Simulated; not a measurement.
Some values are withheld and marked by numbers in brackets.

```cif
data_gef2
_symmetry_space_group_name_H-M 'P-3m1'
_symmetry_Int_Tables_number 164
_cell_length_a 3.5376
_cell_length_b 3.5376
_cell_length_c 4.8089
_cell_angle_alpha 90.000
_cell_angle_beta 90.000
_cell_angle_gamma 120.000
_cell_volume 52.12
loop_
_atom_site_label
_atom_site_type_symbol
_atom_site_symmetry_multiplicity
_atom_site_Wyckoff_symbol
_atom_site_fract_x
_atom_site_fract_y
_atom_site_fract_z
_atom_site_occupancy
Ge1 Ge 1 a 0.00000 0.00000 0.00000 1
F1 F 2 d 0.33333 0.66667 0.20182 1
_calc_subject 'GeF2 (model cell, started as CdI2 type): phonons and vibrational spectra'
_calc_method 'DFT PBEsol, scalar-relativistic, plane waves, PAW'
_calc_program 'unnamed code'
_calc_settings_of_one_run 'cutoff 420 eV, 9×9×6 k-mesh, 3×3×2 q-mesh, fixed occupations'
_calc_cost '5 runs, 6.5 min in all on 4 threads of AMD EPYC 7R13 (Zen 3), shared host (the runs of this entry)'
_calc_notes 'The structure was built from a prototype and need not be the compound’s stable phase. The program’s warnings: phonon interpolation lacks quadrupole term, rigid motions above zero and vibrations at or below zero. The program warns that the interpolation holds no quadrupole term, so branches close to Γ can be off in this crystal. The starting cell was built on a prototype and not taken from a measurement, so the phase need not exist. These are harmonic frequencies at zero temperature: anharmonic shifts, linewidths and thermal expansion are left out.'
_calc_space_group_after_relaxation_within_0p01_a 'P-3m1'
_calc_volume_per_atom '17.4 Å³'
_calc_gap_on_the_k_mesh '2.21 eV'
_calc_highest_optical_mode_at_the_zone_centre_no_lo_to_term '[1]'
_calc_top_of_the_zone_centre_spectrum_with_the_field '391 cm⁻¹'
_calc_lowest_optical_zone_centre_mode '-164 cm⁻¹'
_calc_mean_high_frequency_dielectric_constant '3.04'
_calc_largest_born_charge_third_of_the_trace '3.13 e'
_calc_lowest_mode_on_the_q_mesh_acoustic_modes_at_gamma_apart '-195 cm⁻¹'
_calc_highest_frequency_on_the_path_or_at_a_solved_wavevector '391 cm⁻¹'
_calc_imaginary_modes_on_the_3x3x2_q_mesh 'yes'
```

Q: Give the missing entries.

[1] highest optical mode at the zone centre (no LO-TO term) (GeF2 (model cell, started as CdI2 type)): 261 cm⁻¹. Without the field, the optical modes at Γ span -164 to 261 cm⁻¹ (negative means imaginary).

[Logs are printed without paths, hosts, clocks, repeated set-up lines and the standing remarks that a program may print on its own settings, such as how far it seeks lower states.]

[Hosts, paths, dates, database ids (printed as entryN), source tags and the programs' standing remarks are cut or masked in the printed files.]
